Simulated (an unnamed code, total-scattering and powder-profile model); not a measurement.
# A powder scan of Mg3RuS

Simulated profile: kinematic lines, pseudo-Voigt shape with a Gaussian part from the instrument and a Lorentzian part 0.9λ/(D cos θ) + 4ε tan θ from the sample; no absorption or asymmetry.

Set-up: neutrons of λ = 1.494 Å; 5° to 80° in steps of 0.05°; instrument width H² = U tan²θ + V tan θ + W with U = 0.103, V = -0.129, W = 0.178 deg²; strongest peak 10000 counts, Poisson noise, background 1 % of it at low angle. The phase is pure Mg3RuS. A made-up structure: cell and coordinates come from a PBE relaxation of a made-up starting structure. Peaks picked from the smoothed scan:

```
2θ (°)  height  FWHM (°)
18.402     0.8     0.440
26.133    11.4     0.417
32.150   100.0     0.408
37.298    91.8     0.403
41.864     0.6     0.499
46.092     7.2     0.410
53.777    89.2     0.402
60.725     4.3     0.387
64.050    79.6     0.389
67.256    39.2     0.400
73.488     6.0     0.410
79.509    21.6     0.397
```

Picked widths are read at half the prominence, so those of peaks with close neighbours or at the end of the range are artefacts.

Q: What cell do the peaks give, and how far can it be trusted?

On cubic axes (1/d² = (h² + k² + l²)/a²) the peaks free of neighbours at other d are 26.133° = 110, 32.150° = 111, 37.298° = 200, 46.092° = 211, 53.777° = 220, 60.725° = 310, 64.050° = 311, 67.256° = 222, 73.488° = 321, 79.509° = 400. Least squares on the picked positions gives a = 4.6725 Å, r.m.s. 0.0080° in 2θ. The other picked peaks are weak, overlap or lie at the end of the range, and are left out of the fit.

The simulation used a = 4.6721 Å in Pm-3m, with crystallites of 200 nm; 14 lines above 0.2 % of the strongest lie in the range and 12 maxima were picked. The fitted edges miss the true ones by up to 0.0003 Å.

In the true structure no condition holds for general hkl: the lattice is primitive. The space group sets no further condition on zones or rows. Absences alone leave P23, Pm-3, P432, P-43m and Pm-3m; intensities must choose among them.

Measured cost: 6.8 s on 4 threads of Arm Neoverse V1, shared host (unnamed code, cell relaxation, PBE, Mg3RuS, 5 atoms, k-mesh 6×6×6, cutoff 420 eV).

[Logs are printed without paths, hosts, clocks, repeated set-up lines and the standing remarks that a program may print on its own settings, such as how far it seeks lower states.]

[A formula made up here can match a known compound.]
